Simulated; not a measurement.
# From PBE to G0W0: In2S3 (alpha (ferroelectric) quintuple layer)

Wanted: the gap of In2S3 (alpha (ferroelectric) quintuple layer) with a many-body correction, and the time that it takes.

Method: PBE, then G0W0 on it, plane waves, PAW.

This is a report of a sequence of runs, with most program output left out.

In doubt: masses and optical values from hybrid runs of this build are listed as unsure (in some of the runs), which bears on the screening that GW takes from such a start.

## 1. The starting structure

The cell holds 5 atoms: 3 S and 2 In. Cell: a = 3.930 Å, b = 3.930 Å, c = 40.800 Å, α = 90.0°, β = 90.0°, γ = 120.0°. Vacuum lies along c.

The start is a generated structure, not a measured one. The Coulomb interaction is cut off across the vacuum.

## 2. Relaxing the structure

The structure is relaxed first.

This step: DFT, PBE, plane waves, PAW; PAW set soft_1.

The input, input.yaml:

```yaml
crystal:
  lattice:
    - [3.93, 0.0, 0.0]
    - [-1.965, 3.4034798369, 0.0]
    - [0.0, 0.0, 40.8]
  atoms:
    - { symbol: S, position: [0.0, 0.0, 0.5833333333] }
    - { symbol: In, position: [0.3333333333, 0.6666666667, 0.5526960784] }
    - { symbol: S, position: [0.3333333333, 0.6666666667, 0.4901960784] }
    - { symbol: In, position: [0.6666666667, 0.3333333333, 0.4485294118] }
    - { symbol: S, position: [0.0, 0.0, 0.4166666667] }
  periodic: [true, true, false]
kpoints:
  mp_grid: { grid: [6, 6, 1] }
hamiltonian:
  xc: pbe
  pseudopotentials: { kind: paw, paw: { folder: soft_1 } }
scf:
  occupations: { method: fermi_dirac, width: 0.02 }
relax:
  f_tol: 0.01
  max_steps: 100
  cell: {}
```

Launch:

```bash
$ dft run input.yaml --threads 4 --pin off --max-ram 17510MiB --backend cpu --events-out ev --progress --plain --runs-dir out
```

Wall time 11 s (4 threads of Arm Neoverse V2, shared host); peak memory 0.75 GiB; 42 s of CPU time.

Step by step:

| step | energy less that of the first step (eV) | largest force component (eV/Å) | volume (Å³) |
| --- | --- | --- | --- |
| 1 | 0.0000 | 0.6876 | 545.73 |
| 2 | -0.1736 | 0.1327 | 543.59 |
| 3 | -0.1758 | 0.0214 | 544.67 |
| 4 | -0.1759 | 0.0044 | 545.24 |
| 5* | -0.1759 | 0.0044 | 545.24 |

Relaxation steps marked * repeat the geometry before them on a plane-wave basis chosen anew for their cell, so energy and pressure can jump there.

Forces are held to the 6 operations that the run works with; a distortion that breaks them can't arise in this run.

| cell as run | before | after | change |
| --- | --- | --- | --- |
| a (Å) | 3.930 | 3.928 | -0.0 % |
| b (Å) | 3.930 | 3.928 | -0.0 % |

The atoms that moved most (Å, along periodic axes as changes of fractional coordinates times the final cell, across vacuum about the mean position):

| atom | dx | dy | dz | length |
| --- | --- | --- | --- | --- |
| S1 | 0.000 | 0.000 | -0.216 | 0.216 |
| S5 | 0.000 | 0.000 | 0.196 | 0.196 |
| In2 | 0.000 | 0.000 | -0.111 | 0.111 |
| In4 | 0.000 | 0.000 | 0.102 | 0.102 |
| S3 | 0.000 | 0.000 | 0.029 | 0.029 |

Final coordinates:

```xyz
5
Lattice="3.9283 0.0000 0.0000 -1.9641 3.4020 0.0000 0.0000 0.0000 40.8000" Properties=species:S:1:pos:R:3
S     0.0000    0.0000   23.5843
In    0.0000    2.2680   22.4391
S     0.0000    2.2680   20.0286
In    1.9641    1.1340   18.4016
S     0.0000    0.0000   17.1964
```

## 3. Bands along the symmetry lines

Levels along a band path and on the mesh show where this functional puts the band edges.

The cell differs from the one that the last finished run ended in (c 40.800 → 36.000 Å).

The input, input.yaml:

```yaml
crystal:
  lattice:
    - [3.9282506476, 0.0, 0.0]
    - [-1.9641253238, 3.4019648532, 0.0]
    - [0.0, 0.0, 36.0]
  atoms:
    - { symbol: S, position: [0.0, 0.0, 0.5887196064] }
    - { symbol: In, position: [0.3333333333, 0.6666666667, 0.556910263] }
    - { symbol: S, position: [0.3333333333, 0.6666666667, 0.4899524445] }
    - { symbol: In, position: [0.6666666667, 0.3333333333, 0.4447560755] }
    - { symbol: S, position: [0.0, 0.0, 0.4112803936] }
  periodic: [true, true, false]
kpoints:
  mp_grid: { grid: [6, 6, 1] }
  band_path:
    path:
      - [0, 0, 0]
      - [0.5, 0, 0]
      - [0.3333333333333, 0.3333333333333, 0]
      - [0, 0, 0]
    npoints: 10
hamiltonian:
  xc: pbe
  pseudopotentials: { kind: paw, paw: { folder: soft_1 } }
scf:
  occupations: { method: fermi_dirac, width: 0.02 }
  n_extra_bands: 5
output:
  eigenvalues: true
  forces: true
  stress: true
  write_density: true
  write_potential: true
  elf: true
  volumetric_format: npy
```

Run time: 7 s. Hardware: 4 threads; peak memory 0.77 GiB.

This step gave:

```
filled bands                    : 22
gap                             : 1.163 eV
valence top at                  : k = (0.000, 0.167, 0.000)
conduction bottom at            : Γ
least direct gap                : 1.239 eV
cell height                     : 36 Å
thickness between outer atoms   : 6.388 Å
ionisation potential (top face) : 5.627 eV
electron affinity (top face)    : 4.465 eV
```

Over mesh and path the gap is 1.163 eV, from k = (0.000, 0.167, 0.000) to k = Γ. The least direct gap found is 1.239 eV, at k = Γ. The program's warnings for this run: xc potential rough in thin density.

The electronic bands at the labelled points (eV, zero at the top of the highest nominally filled band):

| point | band 19 | band 20 | band 21 | band 22 | band 23 | band 24 | band 25 | band 26 |
| --- | --- | --- | --- | --- | --- | --- | --- | --- |
| Γ | -0.38 | -0.38 | -0.08 | -0.08 | 1.16 | 2.63 | 4.25 | 5.22 |
| halfway | -1.28 | -1.14 | -0.47 | -0.02 | 2.30 | 3.13 | 3.96 | 5.32 |
| M | -1.82 | -1.65 | -0.45 | -0.13 | 2.09 | 2.54 | 3.39 | 5.31 |
| halfway | -2.00 | -1.77 | -0.89 | -0.19 | 2.68 | 2.88 | 4.00 | 5.39 |
| K | -2.02 | -1.96 | -1.34 | -0.15 | 2.93 | 3.06 | 4.47 | 5.38 |
| halfway | -1.93 | -0.85 | -0.60 | -0.29 | 2.63 | 3.32 | 4.29 | 4.95 |
| Γ | -0.38 | -0.38 | -0.08 | -0.08 | 1.16 | 2.63 | 4.25 | 5.22 |

Valence density in the ca plane at fractional y = 0.667, with atoms of In and S within 0.2 Å of it. It is the smooth field of the valence electrons, not physical close to the nuclei.

Ten steps, logarithmic in the rise over the least value, from '0' (0.00 × 1e0 e/Å³) to '9' (8.95 × 1e0 e/Å³), each cell a mean:
```
00000000000000000012333322111100011223221000
00000000000000000122333332111000001223321000
00000000000000000012333322111110011222221000
00000000000000000011222222233221122332211000
00000000000000000000111112455433346643210000
00000000000000000000000113455554479974210000
00000000000000000000000013543554489985200000
00000000000000000000000113455543478874210000
00000000000000000001111112344432245543210000
00000000000000000011222222223221122222211000
```
Columns run along c (16.0 Å, from fractional 0.21 to 0.65 of the cell), rows up along a (3.9 Å). Atoms in or near the plane, at fractional coordinates: In at (0.56, 0.33), S at (0.49, 0.33).

Electrostatic potential energy in the ca plane at fractional y = 0.667, with atoms of In and S within 0.2 Å of it. With pseudopotentials it is smooth inside the atoms' cores, unlike the true potential.

Ten even steps from '0' (-43 eV) to '9' (1 eV), each cell a mean:
```
99999999999999999999888778899999988888889999
99999999999999999998887778899999999888889999
99999999999999999999888778899999988888889999
99999999999999999999998888888899877778899999
99999999999999999999999998743578742247899999
99999999999999999999999998400047500004789999
99999999999999999999999997201037400003789999
99999999999999999999999998400057510014889999
99999999999999999999999988864688752247899999
99999999999999999999988888888999887778899999
```
Columns run along c (16.0 Å, from fractional 0.21 to 0.65 of the cell; values clipped at the 3rd and 97th percentile), rows up along a (3.9 Å). Atoms in or near the plane, at fractional coordinates: In at (0.56, 0.33), S at (0.49, 0.33).

## 4. One-shot GW

G0W0 replaces the xc potential by a self-energy built once from the orbitals of the start. Levels are corrected in the window of bands that the input names, at points of the mesh.

This step: G0W0 on PBE, plane waves, PAW; PAW set soft_1.

input.yaml, the sections that differ from step 3:

```yaml
kpoints:
  mp_grid: { grid: [6, 6, 1] }
scf:
  occupations: { method: fixed }
  convergence: { dr2_threshold: 1.0e-10 }
gw:
  n_empty_bands: 572
  ecut_chi: 65.0
  qp_bands: [v2, c2]
  qp_kpoints: band_edges
  screening: { model: contour_deformation }
# crystal, hamiltonian: as in step 3
# output: removed
```

The job ended after 8.3 min (4 threads; peak memory 7.2 GiB).

This step gave:

* bands summed: 594
* plane waves in the screening matrix: 605
* q-points in the mesh: 36
* G0W0 gap over the corrected points: 2.325 eV
* k of the valence top: 0, 0.1667, 0
* k of the conduction bottom: 0, 0, 0
* starting gap on the mesh: 1.163 eV
* Z at the valence top: 0.7299
* Z at the conduction bottom: 0.7713
* least direct G0W0 gap over the corrected points: 2.395 eV

Over all 7 irreducible mesh points the G0W0 gap is 2.325 eV, from k = (0.000, 0.167, 0.000) to k = Γ. The PBE gap of this run on the mesh is 1.163 eV. The two states that bound the G0W0 gap lie that far apart at the start, so the correction of the gap is 2.325 − 1.163 = +1.162 eV.

Labels follow the order of the start: v1 is the top filled band, c1 the lowest empty one; levels that stay degenerate share a row, the window can cut a multiplet, doubted levels are not marked in this list, bands outside the window were not corrected, and the list may be a part of the corrected levels. The levels before and after the correction (eV, zero at the valence-band top of each column):

|  | conduction bottom | valence top |
| --- | --- | --- |
| Kohn-Sham | 1.16 | 0.00 |
| G0W0 | 2.32 | 0.00 |

|  | level | occupation | energy (eV) |
| --- | --- | --- | --- |
| Kohn-Sham | Γ v2-v1 | 2 | -0.076 |
| Kohn-Sham | Γ c1 | 0 | 1.163 |
| Kohn-Sham | Γ c2 | 0 | 2.627 |
| Kohn-Sham | (0 0.167 0) v2 | 2 | -0.442 |
| Kohn-Sham | (0 0.167 0) v1 | 2 | 0.000 |
| Kohn-Sham | (0 0.167 0) c1 | 0 | 1.994 |
| Kohn-Sham | (0 0.167 0) c2 | 0 | 3.263 |
| G0W0 | Γ v2-v1 | 2 | -0.070 |
| G0W0 | Γ c1 | 0 | 2.325 |
| G0W0 | Γ c2 | 0 | 3.853 |
| G0W0 | (0 0.167 0) v2 | 2 | -0.497 |
| G0W0 | (0 0.167 0) v1 | 2 | 0.000 |
| G0W0 | (0 0.167 0) c1 | 0 | 3.281 |
| G0W0 | (0 0.167 0) c2 | 0 | 4.568 |

The parts of the quasiparticle energy for the two states that bound the G0W0 gap, in eV on the run's own scale (QP = start + Σx + Σc − Vxc, with Σc at the quasiparticle energy):

| edge | k | band | start | Σx | Σc | Vxc | Z | QP |
| --- | --- | --- | --- | --- | --- | --- | --- | --- |
| valence top | (0.000, 0.167, 0.000) | 22 | −6.335 | −18.442 | 2.124 | −15.788 | 0.730 | −6.865 |
| conduction bottom | Γ | 23 | −5.172 | −10.104 | −2.821 | −13.558 | 0.771 | −4.540 |

## 5. Spin-orbit coupling

This run has two-component orbitals with spin-orbit coupling.

This step: DFT, PBE with spin-orbit coupling, plane waves, PAW; PAW set soft_1.

The input, input.yaml:

```yaml
crystal:
  lattice:
    - [3.9282506476, 0.0, 0.0]
    - [-1.9641253238, 3.4019648532, 0.0]
    - [0.0, 0.0, 36.0]
  atoms:
    - { symbol: S, position: [0.0, 0.0, 0.5887196064] }
    - { symbol: In, position: [0.3333333333, 0.6666666667, 0.556910263] }
    - { symbol: S, position: [0.3333333333, 0.6666666667, 0.4899524445] }
    - { symbol: In, position: [0.6666666667, 0.3333333333, 0.4447560755] }
    - { symbol: S, position: [0.0, 0.0, 0.4112803936] }
  periodic: [true, true, false]
kpoints:
  mp_grid: { grid: [6, 6, 1] }
  band_path:
    path:
      - [0, 0, 0]
      - [0.5, 0, 0]
      - [0.3333333333333, 0.3333333333333, 0]
      - [0, 0, 0]
    npoints: 10
hamiltonian:
  xc: pbe
  pseudopotentials: { kind: paw_fr, paw: { folder: soft_1 } }
scf:
  occupations: { method: fermi_dirac, width: 0.02 }
  n_extra_bands: 10
magnetization:
  noncollinear: true
  spin_orbit: true
output:
  eigenvalues: true
  forces: true
  stress: true
  write_density: true
  write_potential: true
  elf: true
  volumetric_format: npy
```

Elapsed: 52 s, on 4 threads; peak memory 2.1 GiB.

This step gave:

```
filled bands                    : 44
gap                             : 1.162 eV
valence top at                  : k = (0.000, 0.167, 0.000)
conduction bottom at            : Γ
least direct gap                : 1.213 eV
cell height                     : 36 Å
thickness between outer atoms   : 6.388 Å
ionisation potential (top face) : 5.625 eV
electron affinity (top face)    : 4.463 eV
```

Over mesh and path the gap is 1.162 eV, from k = (0.000, 0.167, 0.000) to k = Γ. The least direct gap found is 1.213 eV, at k = Γ. PBE+SOC against PBE: 1.162 − 1.163 = −0.001 eV, with the same mesh, set of files (read in its fully relativistic form for the spin-orbit run) and cutoff, and both edges at the same k points.

## 6. The runs together

Each gap is the least one over the points named; times are wall times on shared hosts, not benchmarks. A G0W0 time includes the run's own self-consistent start. Rows marked * are further runs, not shown as steps, whose inputs differ from the G0W0 step on the same start in the columns given; solver thresholds can differ too.

| level | mesh | files, cutoff | bands summed, screening | points | gap (eV) | valence top | conduction bottom | least direct gap (eV) | time |
| --- | --- | --- | --- | --- | --- | --- | --- | --- | --- |
| PBE | 6×6×1 | soft_1 PAW, 420 eV | - | mesh and path | 1.163 | (0.000, 0.167, 0.000) | Γ | 1.239 | 7 s |
| PBE+SOC | 6×6×1 | soft_1 PAW, 420 eV | - | mesh and path | 1.162 | (0.000, 0.167, 0.000) | Γ | 1.213 | 52 s |
| G0W0@PBE* | 6×6×1 | soft_1 PAW, 420 eV | 116, 19.5 eV | all 7 irreducible mesh points | 2.380 | (0.000, 0.167, 0.000) | Γ | 2.456 | 34 s |
| G0W0@PBE* | 6×6×1 | soft_1 PAW, 420 eV | 288, 39 eV | all 7 irreducible mesh points | 2.295 | (0.000, 0.167, 0.000) | Γ | 2.370 | 1.9 min |
| G0W0@PBE | 6×6×1 | soft_1 PAW, 420 eV | 594, 65 eV | all 7 irreducible mesh points | 2.325 | (0.000, 0.167, 0.000) | Γ | 2.395 | 8.3 min |
| G0W0@PBE* | 3×3×1 | soft_1 PAW, 420 eV | 288, 39 eV | all 3 irreducible mesh points | 2.029 | (0.000, 0.333, 0.000) | Γ | 2.043 | 33 s |

## 7. Results

```yaml
pbe_gap_over_mesh_and_path: 1.163 eV, from k = (0.000, 0.167, 0.000) to k = Γ
g0w0_pbe_gap_over_all_7_irreducible_mesh_points: 2.325 eV, from k = (0.000, 0.167, 0.000) to k = Γ
pbe_soc_gap_over_mesh_and_path: 1.162 eV
gw_settings: 6×6×1 mesh, 572 empty bands, screening to 65 eV, PAW set soft_1 files
known_limits: finite bands, screening cutoff and k mesh; no spin-orbit coupling in G0W0; d shells not analysed; screening cutoff under 40 eV in some runs; crude mesh
```

In words: Over all 7 irreducible mesh points the G0W0 gap is 2.325 eV, from k = (0.000, 0.167, 0.000) to k = Γ. The PBE gap of this run on the mesh is 1.163 eV. The two states that bound the G0W0 gap lie that far apart at the start, so the correction of the gap is 2.325 − 1.163 = +1.162 eV. The valence state moves by −6.865 − (−6.335) = −0.530 eV and the conduction state by −4.540 − (−5.172) = +0.632 eV, on the run's own scale; with 116 bands the edge states move by −0.121 and +1.096 eV, so the split between the edges depends on the bands and cutoff. Both edges that PBE shows over mesh and path lie at k points where levels were corrected. Levels at other points were not corrected, so a lower G0W0 gap elsewhere in the zone is not ruled out. From 116 bands and 19.5 eV to 594 bands and 65 eV the gap moves by 2.325 − 2.380 = −0.055 eV (rung by rung 2.380, 2.295, 2.325 eV); bands and screening cutoff rise together, so their parts are not told apart. The gap turns back along the series (2.380, 2.295, 2.325 eV), so no line is drawn and the limit is not known. With the 3×3×1 mesh in place of the 6×6×1 mesh and all else as in the G0W0@PBE row with 288 bands, the gap differs by 2.029 − 2.295 = −0.266 eV, and that of the start by 1.228 − 1.163 = +0.065 eV; an edge lies at another k point, so this need not be the shift of one pair of states. G0W0 on other starts in this series, not shown as steps and not all at these settings: 2.735 eV on HSE06 (6×6×1, soft_1 PAW, 288 bands, 39 eV). PBE+SOC against PBE: 1.162 − 1.163 = −0.001 eV, with the same mesh, set of files (read in its fully relativistic form for the spin-orbit run) and cutoff, and both edges at the same k points. What spin-orbit coupling does to the G0W0 levels was not computed, so no sum with the G0W0 gap is formed. The G0W0 runs are scalar-relativistic. One-shot GW is known to converge slowly in bands for compounds with shallow d shells. The cell holds In; the filling of the d shell and its place against the gap were not analysed here. G0W0 is shown with one set of atomic data (soft_1 PAW), so the error from the files is not known here. A screening cutoff under 40 eV is crude: G0W0@PBE with 116 bands at 19.5 eV and G0W0@PBE with 288 bands at 39 eV. The 3×3×1 mesh is crude for this cell: the images of its supercell lie only 12 Å apart. Failed or unusable runs on PBE in this series, left out of the table: G0W0@PBE (6×6×1 mesh, soft_1 PAW files, 420 eV, 1051 empty bands) reached its time limit after 25 min.

[Paths, hosts, dates, memory and timing lines, banners, echoed tables and standing remarks are left out of the program output.]

[Logs are printed without paths, hosts, clocks, repeated set-up lines and the standing remarks that a program may print on its own settings, such as how far it seeks lower states.]

[Runs of the session that timed out or met a known fault of the program may be left out.]

[Cells called generated may have been cut or substituted from an entry of the Crystallography Open Database or the Materials Project.]

[Hosts, paths, dates, database ids (printed as entryN), source tags and the programs' standing remarks are cut or masked in the printed files.]
